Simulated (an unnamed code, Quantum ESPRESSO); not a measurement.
# Zr(0001), 4 layers, one monolayer of F on fcc sites: vacuum level and surface dipole, part 3 of 6

Aim: the work function of each face of Zr(0001), 4 layers, one monolayer of F on fcc sites, and how it moves with functional, pseudopotentials and boundary condition.

Quantum ESPRESSO 7.5; plane-wave DFT, PBE, GBRV ultrasoft pseudopotentials; geometry and cross-check by the unnamed code with PAW datasets.

So far. Step 3 (SCF with pw.x): The run needed 24 iterations to bring the estimated error under 1e-07 Ry; the largest force on any atom, held or free, is 0.51 eV/Å. Step 4 (Potential by pp.x): The vacuum is flat to 1.0 meV/Å, so its level is well defined. Inside the slab the curve depends on the local part of the pseudopotentials; only the vacuum level has a meaning of its own.

### Step 5. Macroscopic average

A running mean over one period damps the atomic wiggles and leaves the mean of this pseudopotential's potential.

avg.in reads:

```
1
pot.dat
1.0
415
3
4.8616889522
```

On the command line:

```
$ OMP_NUM_THREADS=1 average.x < avg.in > avg.out
```

The log of the run:

```text
[banner, memory and clock lines left out]
Program AVERAGE v.7.5 starts

          URL

     Reading header from file  pot.dat
     Reading data from file  pot.dat
     Output written to file avg.dat

[...]
```

Electrostatic potential energy of an electron, with the sawtooth; zero at the Fermi level; window 2.5727 Å. Potential energy against z:

```csv
z (Å),planar mean (eV),running mean (eV)
0.0,4.16,4.15
0.5,4.18,4.16
1.0,4.18,4.17
1.5,4.18,4.18
2.0,4.18,4.18
2.5,4.18,4.18
3.0,4.18,4.18
3.5,4.18,4.17
4.0,4.17,4.16
4.5,4.16,4.13
5.0,4.13,4.05
5.5,4.04,3.79
6.0,3.76,3.11
6.5,2.98,1.16
7.0,0.870,-3.79
7.5,-4.96,-9.09
8.0,-21.2,-11.1
8.5,-24.0,-11.4
9.0,-6.80,-11.1
9.5,-0.262,-10.6
10.0,-3.01,-10.8
10.5,-18.3,-11.2
11.0,-25.5,-11.2
11.5,-9.17,-10.8
12.0,-0.476,-9.83
12.5,-1.16,-9.97
13.0,-12.3,-10.9
13.5,-26.5,-11.2
14.0,-14.7,-11.3
14.5,-1.87,-11.4
15.0,-1.39,-11.5
15.5,-12.6,-11.7
16.0,-27.0,-12.7
16.5,-15.8,-13.3
17.0,-6.74,-10.4
17.5,-5.56,-4.51
18.0,2.36,-0.487
18.5,3.86,1.76
19.0,4.06,3.61
19.5,4.10,4.04
20.0,4.10,4.09
20.5,4.10,4.10
21.0,4.10,4.10
21.5,4.10,4.10
22.0,4.10,4.10
22.5,4.10,4.10
23.0,4.10,4.10
23.5,4.10,4.10
24.0,4.10,4.10
24.5,4.10,4.10
25.0,4.10,4.10
25.5,4.10,4.11
26.0,4.11,4.13
26.5,4.14,4.14
```

Where the running mean is not flat inside, average.x's window, rounded to the grid, doesn't match the spacings there.

### Step 6. Density by pp.x

The density shows how far the electrons spill into the vacuum.

rho.in reads:

```
&inputpp
  prefix = 'scf'
  outdir = './out'
  filplot = 'rho.dat'
  plot_num = 0
/
```

On the command line:

```
$ OMP_NUM_THREADS=1 mpirun -n 4 pp.x -in rho.in > rho.out
```

The log of the run:

```text
[banner, memory and clock lines left out]
Program POST-PROC v.7.5 starts

          URL

     ./out/scf.save/

     IMPORTANT: XC functional enforced from input :
     Exchange-correlation= PBE
                           (   1   4   3   4   0   0   0)
     Any further DFT definition will be discarded
     Please, verify this is what you really want

     negative rho (up, down):  2.395E-01 0.000E+00

     Adding external electric field

     Computed dipole along edir(3) :
        Dipole                0.0071 Ry au,          0.0181 Debye
        Dipole field          0.0001 Ry au,

        Potential amp.       -0.0053 Ry
        Total length         48.4703 bohr

     Calling punch_plot, plot_num =   0
     Writing data to file  rho.dat
     Message from routine chdens:
     namelist plot not found or invalid, exiting
```

Read from the output:

* electrons by integration: 55.00 e

The valence density, planar mean oscillates, so the rows of the table below give means over windows of 1 Å about each position, cut where the curve ends. Its maxima inside the range that stand out by 2 % of the span (Å: e/Å³): 8.1: 0.895, 8.5: 0.896, 10.7: 0.895, 11.1: 0.890, 13.4: 0.892, 13.7: 0.893, 15.8: 0.907, 16.3: 0.906, 17.4: 1.02. Its minima: 8.3: 0.874, 9.6: 0.174, 10.9: 0.868, 12.2: 0.159, 13.6: 0.871, 14.8: 0.192, 16.0: 0.879, 16.8: 0.495.

Mean over planes. Valence density, planar mean against z; means over each step:

```csv
z (Å),"valence density, planar mean (e/Å³)"
3,1.9e-5
4,1.7e-4
5,0.00153
6,0.0122
7,0.0928
8,0.731
9,0.474
10,0.356
11,0.817
12,0.222
13,0.583
14,0.639
15,0.285
16,0.851
17,0.737
18,0.281
19,0.00506
20,1.2e-4
21,4.5e-6
```

Valence density in the ca plane at fractional y = 0.667, with atoms of Zr within 0.2 Å of it. It is the smooth field of the valence electrons, not physical close to the nuclei.

Ten steps, logarithmic in the rise over the least value, from '0' (0.0 e/Å³) to '9' (3.6 e/Å³), each cell a mean:
```
86433444333468875444443322100000000000000000
98544443334699996444433211000000000000000000
99644443334697497444433210000000000000000000
98544444334699996444433211000000000000000000
75433444433467764344443332100000000000000000
44334555433344443345554443210000000000000000
33334566433333333345665554210000000000000000
44334555433344443344554443210000000000000000
```
Columns run along c (16.0 Å, from fractional 0.33 to 0.92 of the cell), rows up along a (3.2 Å). Atoms in or near the plane, at fractional coordinates: Zr at (0.51, 0.67).

The density integrates to 55.000 electrons, as the 55 of the input ask.

### Step 7. Projected density of states

Projections on atomic orbitals tell which layers and orbitals hold the states near the zero of energy.

pdos.in reads:

```
&projwfc
  prefix = 'scf'
  outdir = './out'
  filpdos = 'pdos'
  Emin = -4.62
  Emax = 7.38
  DeltaE = 0.1
  ngauss = 0
  degauss = 0.01
/
```

On the command line:

```
$ OMP_NUM_THREADS=1 mpirun -n 4 projwfc.x -in pdos.in > pdos.out
```

The log of the run:

```text
[banner, memory and clock lines left out]
Program PROJWFC v.7.5 starts

          URL

     ./out/scf.save/

     IMPORTANT: XC functional enforced from input :
     Exchange-correlation= PBE
                           (   1   4   3   4   0   0   0)
     Any further DFT definition will be discarded
     Please, verify this is what you really want

     negative rho (up, down):  2.395E-01 0.000E+00

     Adding external electric field

     Computed dipole along edir(3) :
        Dipole                0.0071 Ry au,          0.0181 Debye
        Dipole field          0.0001 Ry au,

        Potential amp.       -0.0053 Ry
        Total length         48.4703 bohr

     Gaussian broadening (read from input): ngauss,degauss=   0    0.010000

     Calling projwave ....
     one sub-group per band group will be used

     linear algebra parallelized on   4 procs

  Problem Sizes
  natomwfc =           56
  nx       =           28
  nbnd     =           34
  nkstot   =           74
  npwx     =         1833
  nkb      =           80

     Atomic states used for projection
     (read from pseudopotential files):

     state #   1: atom   1 (Zr ), wfc  1 (l=0 m= 1)
     state #   2: atom   1 (Zr ), wfc  2 (l=1 m= 1)
     state #   3: atom   1 (Zr ), wfc  2 (l=1 m= 2)
     state #   4: atom   1 (Zr ), wfc  2 (l=1 m= 3)
     state #   5: atom   1 (Zr ), wfc  3 (l=2 m= 1)
     state #   6: atom   1 (Zr ), wfc  3 (l=2 m= 2)
     state #   7: atom   1 (Zr ), wfc  3 (l=2 m= 3)
     state #   8: atom   1 (Zr ), wfc  3 (l=2 m= 4)
     state #   9: atom   1 (Zr ), wfc  3 (l=2 m= 5)
     state #  10: atom   1 (Zr ), wfc  4 (l=0 m= 1)
     state #  11: atom   1 (Zr ), wfc  5 (l=1 m= 1)
     state #  12: atom   1 (Zr ), wfc  5 (l=1 m= 2)
     state #  13: atom   1 (Zr ), wfc  5 (l=1 m= 3)
     state #  14: atom   2 (Zr ), wfc  1 (l=0 m= 1)
     state #  15: atom   2 (Zr ), wfc  2 (l=1 m= 1)
     state #  16: atom   2 (Zr ), wfc  2 (l=1 m= 2)
     state #  17: atom   2 (Zr ), wfc  2 (l=1 m= 3)
     state #  18: atom   2 (Zr ), wfc  3 (l=2 m= 1)
     state #  19: atom   2 (Zr ), wfc  3 (l=2 m= 2)
     state #  20: atom   2 (Zr ), wfc  3 (l=2 m= 3)
     state #  21: atom   2 (Zr ), wfc  3 (l=2 m= 4)
     state #  22: atom   2 (Zr ), wfc  3 (l=2 m= 5)
     state #  23: atom   2 (Zr ), wfc  4 (l=0 m= 1)
     state #  24: atom   2 (Zr ), wfc  5 (l=1 m= 1)
     state #  25: atom   2 (Zr ), wfc  5 (l=1 m= 2)
     state #  26: atom   2 (Zr ), wfc  5 (l=1 m= 3)
     state #  27: atom   3 (Zr ), wfc  1 (l=0 m= 1)
     state #  28: atom   3 (Zr ), wfc  2 (l=1 m= 1)
     state #  29: atom   3 (Zr ), wfc  2 (l=1 m= 2)
     state #  30: atom   3 (Zr ), wfc  2 (l=1 m= 3)
     state #  31: atom   3 (Zr ), wfc  3 (l=2 m= 1)
     state #  32: atom   3 (Zr ), wfc  3 (l=2 m= 2)
     state #  33: atom   3 (Zr ), wfc  3 (l=2 m= 3)
     state #  34: atom   3 (Zr ), wfc  3 (l=2 m= 4)
     state #  35: atom   3 (Zr ), wfc  3 (l=2 m= 5)
     state #  36: atom   3 (Zr ), wfc  4 (l=0 m= 1)
     state #  37: atom   3 (Zr ), wfc  5 (l=1 m= 1)
     state #  38: atom   3 (Zr ), wfc  5 (l=1 m= 2)
     state #  39: atom   3 (Zr ), wfc  5 (l=1 m= 3)
     state #  40: atom   4 (Zr ), wfc  1 (l=0 m= 1)
     state #  41: atom   4 (Zr ), wfc  2 (l=1 m= 1)
     state #  42: atom   4 (Zr ), wfc  2 (l=1 m= 2)
     state #  43: atom   4 (Zr ), wfc  2 (l=1 m= 3)
     state #  44: atom   4 (Zr ), wfc  3 (l=2 m= 1)
     state #  45: atom   4 (Zr ), wfc  3 (l=2 m= 2)
     state #  46: atom   4 (Zr ), wfc  3 (l=2 m= 3)
     state #  47: atom   4 (Zr ), wfc  3 (l=2 m= 4)
     state #  48: atom   4 (Zr ), wfc  3 (l=2 m= 5)
     state #  49: atom   4 (Zr ), wfc  4 (l=0 m= 1)
     state #  50: atom   4 (Zr ), wfc  5 (l=1 m= 1)
     state #  51: atom   4 (Zr ), wfc  5 (l=1 m= 2)
     state #  52: atom   4 (Zr ), wfc  5 (l=1 m= 3)
     state #  53: atom   5 (F  ), wfc  1 (l=0 m= 1)
     state #  54: atom   5 (F  ), wfc  2 (l=1 m= 1)
     state #  55: atom   5 (F  ), wfc  2 (l=1 m= 2)
     state #  56: atom   5 (F  ), wfc  2 (l=1 m= 3)

[... projections of each state ...]
Lowdin Charges:

     Atom #   1: total charge =  11.9741, s =  2.3578,
     Atom #   1: total charge =  11.9741, p =  6.7502, pz=  2.2124, px=  2.2689, py=  2.2689,
     Atom #   1: total charge =  11.9741, d =  2.8661, dz2=  0.5003, dxz=  0.5440, dyz=  0.5440, dx2-y2=  0.6389, dxy=  0.6389,
     Atom #   2: total charge =  12.0095, s =  2.2666,
     Atom #   2: total charge =  12.0095, p =  6.8276, pz=  2.2740, px=  2.2768, py=  2.2768,
     Atom #   2: total charge =  12.0095, d =  2.9153, dz2=  0.6238, dxz=  0.5462, dyz=  0.5462, dx2-y2=  0.5995, dxy=  0.5995,
     Atom #   3: total charge =  12.0215, s =  2.2619,
     Atom #   3: total charge =  12.0215, p =  6.8566, pz=  2.2917, px=  2.2824, py=  2.2824,
     Atom #   3: total charge =  12.0215, d =  2.9031, dz2=  0.6162, dxz=  0.5418, dyz=  0.5418, dx2-y2=  0.6016, dxy=  0.6016,
     Atom #   4: total charge =  11.6450, s =  2.2116,
     Atom #   4: total charge =  11.6450, p =  6.7424, pz=  2.2083, px=  2.2670, py=  2.2670,
     Atom #   4: total charge =  11.6450, d =  2.6911, dz2=  0.5883, dxz=  0.4248, dyz=  0.4248, dx2-y2=  0.6266, dxy=  0.6266,
     Atom #   5: total charge =   7.2910, s =  1.7972,
     Atom #   5: total charge =   7.2910, p =  5.4938, pz=  1.8581, px=  1.8179, py=  1.8179,
     Atom #   5: total charge =   7.2910, d =  0.0000, dz2=  0.0000, dxz=  0.0000, dyz=  0.0000, dx2-y2=  0.0000, dxy=  0.0000,
     Spilling Parameter:   0.0011
```

This step gave:

| Item | Value |
| --- | --- |
| spilling of the projection | 0.0011 |

Projected DOS an atom over height of the atomic layer and energy from the Fermi level. Columns are the atomic layers from the bottom up.

Ten even steps from '0' (0.0 states/eV) to '9' (8.0 states/eV), each cell a mean:
```
22110
21110
21100
11110
11110
11110
11110
11100
11100
00000
00000
00000
00000
00000
00000
00000
00000
00000
00000
00019
00004
00001
```
Columns: height of the atomic layer (Å) from 8.3 to 17.4 (not evenly spaced); rows upwards: energy from the Fermi level (eV) from -8.00 to 1.000.

The atomic orbitals miss 0.1 % of the occupied states; for empty states the projections can miss much more.

### Step 8. Ground state: open boundaries by the effective screening medium

Open boundaries by another road: assume_isolated = 'esm' with bc1, the slab centred on z = 0.

esm.in reads:

```
&control
  prefix = 'esm'
  outdir = './out'
  pseudo_dir = './pseudo'
  calculation = 'scf'
  tprnfor = .true.
/
&system
  ibrav = 0
  nat = 5
  ntyp = 2
  ecutwfc = 40
  ecutrho = 200
  occupations = 'smearing'
  smearing = 'mv'
  degauss = 0.02
  assume_isolated = 'esm'
  esm_bc = 'bc1'
/
&electrons
  conv_thr = 1e-07
  mixing_beta = 0.4
  electron_maxstep = 120
  mixing_mode = 'local-TF'
/
ATOMIC_SPECIES
  Zr  91.2240  zr_pbe_v1.uspp.F.UPF
  F   18.9984  f_pbe_v1.4.uspp.F.UPF
CELL_PARAMETERS angstrom
  3.22999999998630 0.00000000000000 0.00000000000000
  1.61499999999315 2.79726205421187 0.00000000000000
  0.00000000000000 0.00000000000000 26.71808500000000
ATOMIC_POSITIONS crystal
  Zr  0.666666666667 0.666666666667 -0.169476496463
  Zr  -0.000000000000 -0.000000000000 -0.073186099863
  Zr  0.666666666667 0.666666666667 0.026438866269
  Zr  -0.000000000000 -0.000000000000 0.119739589995
  F   0.333333333333 0.333333333333 0.169476496463
K_POINTS automatic
  12 12 1 0 0 0
```

On the command line:

```
$ OMP_NUM_THREADS=1 mpirun -n 4 pw.x -nk 4 -in esm.in > esm.out
```

The log of the run:

```text
[banner, memory and clock lines left out]
Program PWSCF v.7.5 starts
[citation notice left out]

[...]
Message from routine setup:
[...]
bravais-lattice index     =            0
     lattice parameter (alat)  =       6.1038  a.u.
     unit-cell volume          =    1629.0620 (a.u.)^3
     number of atoms/cell      =            5
     number of atomic types    =            2
     number of electrons       =        55.00
     number of Kohn-Sham states=           34
     kinetic-energy cutoff     =      40.0000  Ry
     charge density cutoff     =     200.0000  Ry
     scf convergence threshold =      1.0E-07
     mixing beta               =       0.4000
     number of iterations used =            8  local-TF  mixing
     Exchange-correlation=  SLA  PW   PBX  PBC
                           (   1   4   3   4   0   0   0)

     Effective Screening Medium Method
     Boundary Conditions: Vacuum-Slab-Vacuum
     total charge in unit cell        =   0.0000
     grid points for fit at edges     =        4

[...]
PseudoPot. # 1 for Zr read from file:
     ./pseudo/zr_pbe_v1.uspp.F.UPF
     Pseudo is Ultrasoft + core correction, Zval = 12.0
     Generated by new atomic code, or converted to UPF format
     Using radial grid of  887 points,  6 beta functions with:
                l(1) =   0
                l(2) =   0
                l(3) =   1
                l(4) =   1
                l(5) =   2
                l(6) =   2
     Q(r) pseudized with  6 coefficients,  rinner =    1.200   1.200   1.200
                                                       1.200   1.200

     PseudoPot. # 2 for F  read from file:
     ./pseudo/f_pbe_v1.4.uspp.F.UPF
     Pseudo is Ultrasoft, Zval =  7.0
     Generated by new atomic code, or converted to UPF format
     Using radial grid of  799 points,  4 beta functions with:
                l(1) =   0
                l(2) =   0
                l(3) =   1
                l(4) =   1
     Q(r) pseudized with  8 coefficients,  rinner =    0.950   0.950   0.950

     atomic species   valence    mass     pseudopotential
     Zr               12.00    91.22400     Zr( 1.00)
     F                 7.00    18.99840     F ( 1.00)

      6 Sym. Ops. (no inversion) found

[...]
number of k points=    19  Marzari-Vanderbilt smearing, width (Ry)=  0.0200
[...]
Dense  grid:    77813 G-vectors     FFT dimensions: (  27,  27, 240)

     Smooth grid:    55835 G-vectors     FFT dimensions: (  25,  25, 216)

     Initial potential from superposition of free atoms

     starting charge      54.9914, renormalised to      55.0000

     negative rho (up, down):  2.340E-01 0.000E+00
     Starting wfcs are   56 randomized atomic wfcs

     Self-consistent Calculation

     iteration #  1     ecut=    40.00 Ry     beta= 0.40
     Davidson diagonalization with overlap
     ethr =  1.00E-02,  avg # of iterations =  1.1

     negative rho (up, down):  2.335E-01 0.000E+00

     total energy              =    -445.24725590 Ry
     estimated scf accuracy    <       2.67075153 Ry

     iteration #  2     ecut=    40.00 Ry     beta= 0.40
[...]
negative rho (up, down):  2.339E-01 0.000E+00

[...]
total energy              =    -445.24829526 Ry
     estimated scf accuracy    <       0.59253719 Ry

     iteration #  3     ecut=    40.00 Ry     beta= 0.40
[...]
negative rho (up, down):  2.350E-01 0.000E+00

[...]
total energy              =    -445.26080323 Ry
     estimated scf accuracy    <       0.17473714 Ry

     iteration #  4     ecut=    40.00 Ry     beta= 0.40
[...]
negative rho (up, down):  2.354E-01 0.000E+00

[...]
total energy              =    -445.32196789 Ry
     estimated scf accuracy    <       0.17168116 Ry

     iteration #  5     ecut=    40.00 Ry     beta= 0.40
[...]
negative rho (up, down):  2.373E-01 0.000E+00

[...]
total energy              =    -445.30913967 Ry
     estimated scf accuracy    <       0.08959948 Ry

     iteration #  6     ecut=    40.00 Ry     beta= 0.40
[...]
negative rho (up, down):  2.378E-01 0.000E+00

[...]
total energy              =    -445.30979381 Ry
     estimated scf accuracy    <       0.09204275 Ry

[...]
iteration # 41     ecut=    40.00 Ry     beta= 0.40
[...]
negative rho (up, down):  2.394E-01 0.000E+00

[...]
total energy              =    -445.32511117 Ry
     estimated scf accuracy    <       0.00000043 Ry

     iteration # 42     ecut=    40.00 Ry     beta= 0.40
[...]
negative rho (up, down):  2.393E-01 0.000E+00

[...]
total energy              =    -445.32510534 Ry
     estimated scf accuracy    <       0.00000018 Ry

     iteration # 43     ecut=    40.00 Ry     beta= 0.40
[...]
negative rho (up, down):  2.393E-01 0.000E+00

[...]
total energy              =    -445.32510703 Ry
     estimated scf accuracy    <       0.00000020 Ry

     iteration # 44     ecut=    40.00 Ry     beta= 0.40
[...]
negative rho (up, down):  2.393E-01 0.000E+00

[...]
End of self-consistent calculation

          k = 0.0000 0.0000 0.0000 (  6965 PWs)   bands (ev):

   -53.5728 -53.1988 -52.8607 -52.7712 -32.1488 -31.4476 -31.2067 -31.2067
   -31.0017 -30.8234 -30.8234 -30.6293 -30.5303 -30.5303 -30.4440 -30.4440
   -29.1919 -11.6029 -11.0798 -11.0798  -9.2685  -8.2341  -7.2982  -6.2391
    -4.2765  -3.7777  -3.5104  -3.3468  -3.3462  -3.2746  -3.2715  -3.2010
    -3.0452  -3.0448

          k = 0.0000 0.0962 0.0000 (  6947 PWs)   bands (ev):

   -53.5667 -53.1931 -52.8547 -52.7664 -32.1306 -31.4372 -31.2892 -31.2184
   -30.9916 -30.8666 -30.8346 -30.6331 -30.5665 -30.5417 -30.4885 -30.4534
   -29.1788 -11.5535 -11.1505 -11.0820  -9.0810  -8.0541  -7.1117  -6.1216
    -4.3727  -3.8893  -3.7732  -3.5907  -3.4730  -3.2200  -3.1247  -3.1034
    -3.0488  -2.9161

[...]
the Fermi energy is    -4.1405 ev

!    total energy              =    -445.32510603 Ry
     estimated scf accuracy    <       0.00000004 Ry
     smearing contrib. (-TS)   =      -0.00161539 Ry
     internal energy E=F+TS    =    -445.32349065 Ry

     The total energy is F=E-TS. E is the sum of the following terms:
     one-electron contribution =    8203.83901208 Ry
     hartree contribution      =   -4114.17731439 Ry
     xc contribution           =     -80.34257329 Ry
     ewald contribution        =   -4454.64261505 Ry

     convergence has been achieved in  44 iterations

     negative rho (up, down):  2.393E-01 0.000E+00

     Forces acting on atoms (cartesian axes, Ry/au):

     atom    1 type  1   force =     0.00000000    0.00000000    0.01946278
     atom    2 type  1   force =     0.00000000    0.00000000   -0.01992808
     atom    3 type  1   force =     0.00000000    0.00000000    0.00093568
     atom    4 type  1   force =    -0.00000000   -0.00000000   -0.00078403
     atom    5 type  2   force =     0.00000000    0.00000000   -0.00004859

     Total force =     0.027882     Total SCF correction =     0.001350

[...]
```

Read from the output:

| Item | Value |
| --- | --- |
| Fermi energy | -4.141 eV |
| vacuum line at the lower end of the cell, over the Fermi level | 4.179 eV |
| vacuum line at the upper end of the cell, over the Fermi level | 4.102 eV |

Electrostatic potential energy of an electron; zero at the Fermi level. The potential energy, planar mean by z:

```csv
z (Å),"potential energy, planar mean (eV)"
-13.0,4.18
-12.5,4.18
-12.0,4.18
-11.5,4.18
-11.0,4.18
-10.5,4.18
-10.0,4.18
-9.5,4.18
-9.0,4.18
-8.5,4.17
-8.0,4.15
-7.5,4.08
-7.0,3.89
-6.5,3.33
-6.0,1.83
-5.5,-2.16
-5.0,-15.0
-4.5,-26.6
-4.0,-12.4
-3.5,-1.29
-3.0,-1.09
-2.5,-11.8
-2.0,-26.5
-1.5,-15.2
-1.0,-2.00
-0.5,-0.141
0.0,-6.68
0.5,-23.5
1.0,-21.0
1.5,-4.57
2.0,-0.554
2.5,-6.98
3.0,-24.1
3.5,-21.7
4.0,-7.33
4.5,-7.28
5.0,0.400
5.5,3.63
6.0,4.03
6.5,4.09
7.0,4.10
7.5,4.10
8.0,4.10
8.5,4.10
9.0,4.10
9.5,4.10
10.0,4.10
10.5,4.10
11.0,4.10
11.5,4.10
12.0,4.10
12.5,4.10
13.0,4.10
```

The vacuum levels are read from the outermost 0.7 Å of the cell on either side.

The run needed 44 iterations to bring the estimated error under 1e-07 Ry; the largest force on any atom, held or free, is 0.51 eV/Å.

The upper level is 4.102 eV against 4.103 eV from the periodic run.

[end of part 3 of 6]

[Logs are printed without paths, hosts, clocks, repeated set-up lines and the standing remarks that a program may print on its own settings, such as how far it seeks lower states.]

[Hosts, paths, dates, database ids (printed as entryN), source tags and the programs' standing remarks are cut or masked in the printed files.]

[Maps of the electrostatic potential energy from the unnamed code leave out the sawtooth potential of an applied field or a dipole correction, so their vacuum need not be flat; planar profiles and work functions include it.]
